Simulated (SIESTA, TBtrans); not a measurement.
# Transport through 9 atomic layers of Si(001), Si-terminated, between Fe(100) leads (relaxed at zero bias, lead layers held)

Aim: how much does the transmission of 9 atomic layers of Si(001), Si-terminated, between Fe(100) leads (relaxed at zero bias, lead layers held) hang on the level of theory, and what does each level cost? The current runs along the third cell vector; the first and last atoms are layers of the leads.

Method: PBE, numerical atomic orbitals (DZP), PseudoDojo norm-conserving files converted to PSML; other levels are named step by step, in the first sound run; inputs show where later runs differ, in SIESTA 5.4.2 and TBtrans 5.4.2.

## Step 1: Starting point

The cell holds 43 atoms: 34 Fe and 9 Si. Cell: a = 4.002 Å, b = 4.002 Å, c = 36.268 Å, α = 90.0°, β = 90.0°, γ = 90.0°. Regions: left electrode layer, 12 atoms (12 Fe); scattering region, 19 atoms (10 Fe and 9 Si); right electrode layer, 12 atoms (12 Fe). The structure's axis is c.

## Step 2: Relaxation with the leads held

Contact distances set the coupling to the leads, so they are relaxed before any transport step; the lead layers are held so that they stay copies of the electrode cell.

RELAX.fdf

```
SystemLabel RELAX
NumberOfAtoms 43
NumberOfSpecies 2
%block ChemicalSpeciesLabel
  1 26 Fe
  2 14 Si
%endblock ChemicalSpeciesLabel
LatticeConstant 1.0 Ang
%block LatticeVectors
  4.002224 0.000000 0.000000
  0.000000 4.002224 0.000000
  0.000000 0.000000 36.268281
%endblock LatticeVectors
AtomicCoordinatesFormat Ang
%block AtomicCoordinatesAndAtomicSpecies
  0.000000 0.000000 0.707500 1
  2.001112 2.001112 0.707500 1
  2.001112 0.000000 2.122500 1
  0.000000 2.001112 2.122500 1
  0.000000 0.000000 3.537500 1
  2.001112 2.001112 3.537500 1
  2.001112 0.000000 4.952500 1
  0.000000 2.001112 4.952500 1
  0.000000 0.000000 6.367500 1
  2.001112 2.001112 6.367500 1
  2.001112 0.000000 7.782500 1
  0.000000 2.001112 7.782500 1
  0.000000 0.000000 9.197500 1
  2.001112 2.001112 9.197500 1
  2.001112 0.000000 10.612500 1
  0.000000 2.001112 10.612500 1
  0.000000 0.000000 12.127640 2
  2.001112 0.000000 13.452390 2
  2.001112 2.001112 14.777140 2
  0.000000 2.001112 16.101890 2
  0.000000 0.000000 17.426640 2
  2.001112 0.000000 18.751390 2
  2.001112 2.001112 20.076140 2
  0.000000 2.001112 21.400890 2
  0.000000 0.000000 22.725640 2
  2.001112 0.000000 24.240781 1
  0.000000 2.001112 24.240781 1
  0.000000 0.000000 25.655781 1
  2.001112 2.001112 25.655781 1
  2.001112 0.000000 27.070781 1
  0.000000 2.001112 27.070781 1
  0.000000 0.000000 28.485781 1
  2.001112 2.001112 28.485781 1
  2.001112 0.000000 29.900781 1
  0.000000 2.001112 29.900781 1
  0.000000 0.000000 31.315781 1
  2.001112 2.001112 31.315781 1
  2.001112 0.000000 32.730781 1
  0.000000 2.001112 32.730781 1
  0.000000 0.000000 34.145781 1
  2.001112 2.001112 34.145781 1
  2.001112 0.000000 35.560781 1
  0.000000 2.001112 35.560781 1
%endblock AtomicCoordinatesAndAtomicSpecies
%block DM.InitSpin
  1 2.50
  2 2.50
  3 2.50
  4 2.50
  5 2.50
  6 2.50
  7 2.50
  8 2.50
  9 2.50
  10 2.50
  11 2.50
  12 2.50
  13 2.50
  14 2.50
  15 2.50
  16 2.50
  26 2.50
  27 2.50
  28 2.50
  29 2.50
  30 2.50
  31 2.50
  32 2.50
  33 2.50
  34 2.50
  35 2.50
  36 2.50
  37 2.50
  38 2.50
  39 2.50
  40 2.50
  41 2.50
  42 2.50
  43 2.50
%endblock DM.InitSpin
XC.Functional GGA
XC.Authors PBE
PAO.BasisSize DZP
PAO.EnergyShift 0.01 Ry
PAO.SplitNorm 0.15
Mesh.Cutoff 200 Ry
ElectronicTemperature 1200 K
Spin polarized
MaxSCFIterations 100
SCF.MustConverge false
SCF.DM.Tolerance 0.001
SCF.H.Tolerance 0.01 eV
SCF.Mixer.Method Pulay
SCF.Mixer.Weight 0.1
SCF.Mixer.History 8
WriteMullikenPop 1
%block kgrid.MonkhorstPack
  3 0 0 0.0
  0 3 0 0.0
  0 0 1 0.0
%endblock kgrid.MonkhorstPack
MD.TypeOfRun Broyden
MD.Steps 14
MD.MaxForceTol 0.1 eV/Ang
MD.MaxDispl 0.15 Ang
Geometry.Must.Converge false
WriteForces true
WriteMDXmol true
%block Geometry.Constraints
  atom [1 -- 12]
  atom [32 -- 43]
%endblock Geometry.Constraints
```

Command:

```sh
$ OMP_NUM_THREADS=1 mpirun -n 4 siesta RELAX.fdf > relax.out
```

What it wrote:

```text
[set-up: chosen lines alone; mixer, timer, moment and ruler lines and repeats of a warning are left out throughout]
                           *  WELCOME TO SIESTA  *
reinit: Reading from file RELAX.fdf
reinit: System Label: RELAX
Semicore shell(s) with  8 electrons included in the valence for Fe
%block PAO.Basis                 # Define Basis set
# WARNING: This information might be incomplete!
Fe                    5                    # Species label, number of l-shells
 n=3   0   1                         # n, l, Nzeta
   2.379
   1.000
 n=4   0   2                         # n, l, Nzeta
   6.575      4.796
   1.000      1.000
 n=3   1   1                         # n, l, Nzeta
   2.635
   1.000
 n=4   1   1                         # n, l, Nzeta
   6.575
   1.000
 n=3   2   2                         # n, l, Nzeta
   4.098      2.575
   1.000      1.000
Si                    2                    # Species label, number of l-shells
 n=3   0   2                         # n, l, Nzeta
   5.392      3.847
   1.000      1.000
 n=3   1   2 P   1                   # n, l, Nzeta, Polarization, NzetaPol
   6.844      4.952
   1.000      1.000
%endblock PAO.Basis
siesta: System type = bulk
initatomlists: Number of atoms, orbitals, and projectors:     43   763   774
redata: Spin configuration                          = collinear
redata: Mesh Cutoff                                 =   200.0000 Ry
redata: Max. number of SCF Iter                     =      100
Total number of electrons:   580.000000
siesta: k-grid: Number of k-points = 5
  [ 1 -- 12 ]
  [ 32 -- 43 ]
                        Begin Broyden opt. move =      0
Attempting to read DM from file... Failed...
InitMesh: MESH = 36 x 36 x 320 = 414720
InitMesh: Mesh cutoff (required, used) =   200.000   215.153 Ry
[...]
iscf     Eharris(eV)        E_KS(eV)     FreeEng(eV)     dDmax    Ef(eV) dHmax(eV)
   scf:    1  -114059.284405  -116036.225120  -116037.923392  0.695735 -2.409986190.959805
   scf:    2   353000.049421    34010.015272    34009.403453  1.803636 -7.237428**********
   scf:    3    26311.068539   -94625.611365   -94627.049607  1.909151 -4.067651916.013375
   scf:    4  -109378.381309  -115308.521099  -115310.356092  0.895060 -3.566666132.000417
   scf:    5  -116536.167480  -116748.495351  -116749.735531  0.535797 -3.708899 89.265085
   scf:    6  -116388.587754  -116665.527581  -116666.742535  0.104497 -3.735221112.308152
   scf:    7  -116926.606061  -116907.518897  -116908.737903  0.113175 -3.805350 33.605052
   scf:    8  -116184.832627  -116731.404948  -116732.790985  0.232452 -4.081054106.157645
   scf:    9  -116716.444641  -116743.621663  -116745.023623  0.105354 -4.160788109.739360
   scf:   10  -116685.247206  -116919.589075  -116920.770494  0.247430 -4.211889 38.358522
   scf:   11  -116944.112047  -116954.892104  -116956.169222  0.166953 -4.315631  6.857223
   scf:   12  -116951.581505  -116956.710179  -116957.987920  0.072556 -4.432478  9.789924
[... 144 or more further cycles, with the geometry moves between them ...]
   scf:    6  -116970.109805  -116957.711444  -116958.889499  0.042989 -4.549281 12.036078
   scf:    7  -116960.277485  -116959.178750  -116960.359380  0.009366 -4.546275  8.459295
   scf:    8  -116961.107015  -116960.422255  -116961.602942  0.011038 -4.545285  3.317162
   scf:    9  -116959.498042  -116960.410141  -116961.591493  0.009195 -4.542823  3.334134
   scf:   10  -116960.708760  -116960.633025  -116961.814512  0.003528 -4.543604  0.703890
   scf:   11  -116960.644730  -116960.643505  -116961.824788  0.001458 -4.543865  0.074682
   scf:   12  -116960.643319  -116960.643518  -116961.824893  0.000352 -4.543923  0.045733
   scf:   13  -116960.643457  -116960.643527  -116961.824903  0.000156 -4.543925  0.055191
   scf:   14  -116960.643537  -116960.643556  -116961.824928  0.000110 -4.543927  0.046050
   scf:   15  -116960.643586  -116960.643581  -116961.824966  0.000116 -4.543951  0.023009
   scf:   16  -116960.643527  -116960.643570  -116961.824966  0.000179 -4.543999  0.017436
   scf:   17  -116960.643547  -116960.643569  -116961.824981  0.000051 -4.543971  0.009401
SCF Convergence by DM+H criterion
max |DM_out - DM_in|         :     0.0000505389
max |H_out - H_in|      (eV) :     0.0094011753
SCF cycle converged after 17 iterations
[...]
siesta: E_KS(eV) =          -116960.6436
[...]
Max    0.097546    constrained
[...]
[... cut ...]
[...]
outcoor: Relaxed atomic coordinates (Ang):
[...]
siesta: Final energy (eV):
siesta:  Band Struct. =  -20103.549587
siesta:       Kinetic =   53686.897193
siesta:       Hartree =  456793.931442
siesta:         Edftu =       0.000000
siesta:       Eso     =       0.000000
siesta:    Ext. field =       0.000000
siesta:         Exch. =  -15895.892242
siesta:         Corr. =    -937.893470
siesta:     Bulk bias =       0.000000
siesta:   Exch.-corr. =  -16833.785712
siesta:  Ion-electron = -970462.219508
siesta:       Ion-ion =  359854.533016
siesta:       Ekinion =       0.000000
siesta: D3 dispersion =       0.000000
siesta:         Total = -116960.643569
siesta:         Fermi =      -4.543971
[...]
WARNING: BASIS_ENTHALPY and BASIS_HARRIS_ENTHALPY files are deprecated. They will be removed in future releases.
[...]
Job completed
Job completed
```

The job ended after 30 min (4 MPI ranks of AMD EPYC 7R13 (Zen 3), shared host; peak memory 1.2 GiB).

Relaxation path:

| step | energy less that of the first step (eV) |
| --- | --- |
| 1 | 0.0000 |
| 2 | -0.0934 |
| 3 | -0.3185 |
| 4 | -0.3227 |
| 5 | -0.3568 |
| 6 | -0.3625 |
| 7 | -0.3774 |
| 8 | -0.3827 |
| 9 | -0.3821 |
| 10 | -0.3861 |

The atoms that moved most (Å):

| atom | dx | dy | dz | length |
| --- | --- | --- | --- | --- |
| Si17 | 0.000 | 0.000 | -0.174 | 0.174 |
| Si25 | 0.000 | 0.000 | 0.172 | 0.172 |
| Fe27 | 0.000 | 0.000 | -0.117 | 0.117 |
| Fe15 | 0.000 | 0.000 | 0.110 | 0.110 |
| Si18 | 0.000 | 0.000 | -0.098 | 0.098 |
| Si24 | 0.000 | 0.000 | 0.097 | 0.097 |
| Si23 | 0.000 | 0.000 | 0.073 | 0.073 |
| Si19 | 0.000 | 0.000 | -0.073 | 0.073 |

Numbers from this step:

| Property | Result |
| --- | --- |
| free energy | -116961.8250 eV |
| Fermi energy | -4.544 eV |
| orbitals | 763 |
| largest force component on a free atom | 0.09755 eV/Å |
| geometry steps | 11 |

Mulliken moment by element, in μB:

| element | atoms | mean | spread (r.m.s.) | least | largest |
| --- | --- | --- | --- | --- | --- |
| Fe | 34 | 2.27 | 0.07 | 2.21 | 2.44 |
| Si | 9 | -0.03 | 0.08 | -0.17 | 0.04 |

The atoms farthest from the mean of their element:

| atom | x, y, z (Å) | Mulliken moment (μB) |
| --- | --- | --- |
| Fe13 | 0.00, 0.00, 9.24 | 2.44 |
| Fe16 | 0.00, 2.00, 10.64 | 2.44 |
| Fe26 | 2.00, 0.00, 24.21 | 2.44 |
| Fe28 | 0.00, 0.00, 25.59 | 2.42 |
| Si25 | 0.00, 0.00, 22.90 | -0.17 |
| Si17 | 0.00, 0.00, 11.95 | -0.17 |
| Fe14 | 2.00, 2.00, 9.23 | 2.37 |
| Fe30 | 2.00, 0.00, 27.04 | 2.36 |

The path lists 10 of the run's 11 geometries; the energy of the last one is missing from the table. From the first geometry to the last the energy changes by -0.387 eV.

## Step 3: One principal layer of the lead

This step: PBE, numerical atomic orbitals (DZP), PseudoDojo norm-conserving files converted to PSML; periodic bulk run (SIESTA 5.4.2).

System of this step: principal layer of the lead. The cell holds 12 atoms: 12 Fe. Its edges and angles: a = 4.002 Å, b = 4.002 Å, c = 8.490 Å, α = 90.0°, β = 90.0°, γ = 90.0°. The structure's axis is c.

First the electrode alone: a periodic run of one principal layer, saved for the self-energies. Its Fermi level is the reference for all that follows.

ELEC.fdf

```
SystemLabel ELEC
NumberOfAtoms 12
NumberOfSpecies 2
%block ChemicalSpeciesLabel
  1 26 Fe
  2 14 Si
%endblock ChemicalSpeciesLabel
LatticeConstant 1.0 Ang
%block LatticeVectors
  4.002224 0.000000 0.000000
  0.000000 4.002224 0.000000
  0.000000 0.000000 8.490000
%endblock LatticeVectors
AtomicCoordinatesFormat Ang
%block AtomicCoordinatesAndAtomicSpecies
  0.000000 0.000000 0.707500 1
  2.001112 2.001112 0.707500 1
  2.001112 0.000000 2.122500 1
  0.000000 2.001112 2.122500 1
  0.000000 0.000000 3.537500 1
  2.001112 2.001112 3.537500 1
  2.001112 0.000000 4.952500 1
  0.000000 2.001112 4.952500 1
  0.000000 0.000000 6.367500 1
  2.001112 2.001112 6.367500 1
  2.001112 0.000000 7.782500 1
  0.000000 2.001112 7.782500 1
%endblock AtomicCoordinatesAndAtomicSpecies
%block DM.InitSpin
  1 2.50
  2 2.50
  3 2.50
  4 2.50
  5 2.50
  6 2.50
  7 2.50
  8 2.50
  9 2.50
  10 2.50
  11 2.50
  12 2.50
%endblock DM.InitSpin
XC.Functional GGA
XC.Authors PBE
PAO.BasisSize DZP
PAO.EnergyShift 0.01 Ry
PAO.SplitNorm 0.15
Mesh.Cutoff 300 Ry
ElectronicTemperature 300 K
Spin polarized
MaxSCFIterations 200
SCF.MustConverge true
SCF.DM.Tolerance 0.0001
SCF.H.Tolerance 0.001 eV
SCF.Mixer.Method Pulay
SCF.Mixer.Weight 0.05
SCF.Mixer.History 10
WriteMullikenPop 1
%block kgrid.MonkhorstPack
  6 0 0 0.0
  0 6 0 0.0
  0 0 12 0.0
%endblock kgrid.MonkhorstPack
Diag.ParallelOverK true
TS.HS.Save true
TS.DE.Save true
```

Command:

```sh
$ OMP_NUM_THREADS=1 mpirun -n 4 siesta ELEC.fdf > periodic.lead.out
```

What it wrote:

```text
[set-up: chosen lines alone; mixer, timer, moment and ruler lines and repeats of a warning are left out throughout]
                           *  WELCOME TO SIESTA  *
reinit: Reading from file ELEC.fdf
reinit: System Label: ELEC
Semicore shell(s) with  8 electrons included in the valence for Fe
%block PAO.Basis                 # Define Basis set
# WARNING: This information might be incomplete!
Fe                    5                    # Species label, number of l-shells
 n=3   0   1                         # n, l, Nzeta
   2.379
   1.000
 n=4   0   2                         # n, l, Nzeta
   6.575      4.796
   1.000      1.000
 n=3   1   1                         # n, l, Nzeta
   2.635
   1.000
 n=4   1   1                         # n, l, Nzeta
   6.575
   1.000
 n=3   2   2                         # n, l, Nzeta
   4.098      2.575
   1.000      1.000
Si                    2                    # Species label, number of l-shells
 n=3   0   2                         # n, l, Nzeta
   5.392      3.847
   1.000      1.000
 n=3   1   2 P   1                   # n, l, Nzeta, Polarization, NzetaPol
   6.844      4.952
   1.000      1.000
%endblock PAO.Basis
siesta: System type = bulk
initatomlists: Number of atoms, orbitals, and projectors:     12   228   216
redata: Spin configuration                          = collinear
redata: Mesh Cutoff                                 =   300.0000 Ry
redata: Max. number of SCF Iter                     =      200
Total number of electrons:   192.000000
siesta: k-grid: Number of k-points = 240
Attempting to read DM from file... Failed...
InitMesh: MESH = 48 x 48 x 90 = 207360
InitMesh: Mesh cutoff (required, used) =   300.000   310.579 Ry
[...]
iscf     Eharris(eV)        E_KS(eV)     FreeEng(eV)     dDmax    Ef(eV) dHmax(eV)
   scf:    1   -40762.544080   -40880.024377   -40880.044631  0.476483 -2.216763 11.382260
   scf:    2   -40898.019531   -40889.247232   -40889.270208  0.043754 -2.578233  9.795123
   scf:    3   -40921.510044   -40915.604596   -40915.634111  0.238028 -4.828814  0.719027
   scf:    4   -40915.301883   -40915.642905   -40915.673282  0.023553 -4.565821  0.839085
   scf:    5   -40916.151917   -40915.890375   -40915.919461  0.038022 -4.657958  0.258411
   scf:    6   -40915.930460   -40915.914715   -40915.943966  0.004598 -4.704179  0.086423
   scf:    7   -40915.912723   -40915.917021   -40915.946483  0.008987 -4.748558  0.094953
   scf:    8   -40915.920448   -40915.919674   -40915.948928  0.001899 -4.727438  0.006104
   scf:    9   -40915.919744   -40915.919715   -40915.948949  0.000348 -4.728325  0.003049
   scf:   10   -40915.919711   -40915.919713   -40915.948948  0.000030 -4.728475  0.003539
   scf:   11   -40915.919716   -40915.919715   -40915.948948  0.000013 -4.728468  0.003493
   scf:   12   -40915.919752   -40915.919735   -40915.948951  0.000126 -4.727093  0.000810
mix: Pulay -- inversion failed, > SVD [rank/size] 7 / 9
   scf:   13   -40915.919733   -40915.919734   -40915.948951  0.000009 -4.727110  0.000733
SCF Convergence by DM+H criterion
max |DM_out - DM_in|         :     0.0000090435
max |H_out - H_in|      (eV) :     0.0007327131
SCF cycle converged after 13 iterations
[...]
siesta: E_KS(eV) =           -40915.9197
[...]
Max    0.000000    constrained
[...]
siesta: Final energy (eV):
siesta:  Band Struct. =   -6998.887459
siesta:       Kinetic =   18810.430179
siesta:       Hartree =    9997.167212
siesta:         Edftu =       0.000000
siesta:       Eso     =       0.000000
siesta:    Ext. field =       0.000000
siesta:         Exch. =   -5493.551746
siesta:         Corr. =    -315.207046
siesta:     Bulk bias =       0.000000
siesta:   Exch.-corr. =   -5808.758792
siesta:  Ion-electron =  -39971.668682
siesta:       Ion-ion =  -23943.089651
siesta:       Ekinion =       0.000000
siesta: D3 dispersion =       0.000000
siesta:         Total =  -40915.919734
siesta:         Fermi =      -4.727110
[...]
WARNING: BASIS_ENTHALPY and BASIS_HARRIS_ENTHALPY files are deprecated. They will be removed in future releases.
[...]
Mulliken Atomic Populations:
Atom #   charge [q] valence [e]      Sz [e]  Species
     1    -0.000000   16.000000    2.223468  Fe
     2     0.000000   16.000000    2.223468  Fe
     3    -0.000000   16.000000    2.223468  Fe
     4     0.000000   16.000000    2.223468  Fe
     5    -0.000000   16.000000    2.223468  Fe
     6     0.000000   16.000000    2.223468  Fe
     7    -0.000000   16.000000    2.223468  Fe
     8     0.000000   16.000000    2.223468  Fe
     9    -0.000000   16.000000    2.223468  Fe
    10     0.000000   16.000000    2.223468  Fe
    11    -0.000000   16.000000    2.223468  Fe
    12     0.000000   16.000000    2.223468  Fe
-------------------------------------------
 Total    -0.000000               26.681613
[...]
Job completed
Job completed
```

Elapsed: 67 s, on 4 MPI ranks; peak memory 0.94 GiB.

This step gave:

| Property | Result |
| --- | --- |
| free energy | -40915.9490 eV |
| Fermi energy | -4.727 eV |
| orbitals | 228 |
| largest coupling past the next principal layer | 0 eV |

Mulliken moment by atom:

| atom | Mulliken moment (μB) |
| --- | --- |
| Fe1 | 2.22 |
| Fe2 | 2.22 |
| Fe3 | 2.22 |
| Fe4 | 2.22 |
| Fe5 | 2.22 |
| Fe6 | 2.22 |
| Fe7 | 2.22 |
| Fe8 | 2.22 |
| Fe9 | 2.22 |
| Fe10 | 2.22 |
| Fe11 | 2.22 |
| Fe12 | 2.22 |

SIESTA lists orbital radii in bohr. The longest on the lead's atoms, 6.58 bohr, is 3.48 Å, so two such orbitals overlap up to 6.96 Å; the nearest atoms of layers two apart are 10.11 Å apart. The projectors of the pseudopotentials let the Hamiltonian reach a little farther than the overlap.

A principal layer may touch only the next one. The stored Hamiltonian has no element past the next layer.

(Part 1 of 3 ends here.)

[Logs are printed without paths, hosts, clocks, repeated set-up lines and the standing remarks that a program may print on its own settings, such as how far it seeks lower states.]

[Hosts, paths, dates, database ids (printed as entryN), source tags and the programs' standing remarks are cut or masked in the printed files.]

[The hand estimate by Mott's formula is printed only where it lies within 25 % of the full integral.]
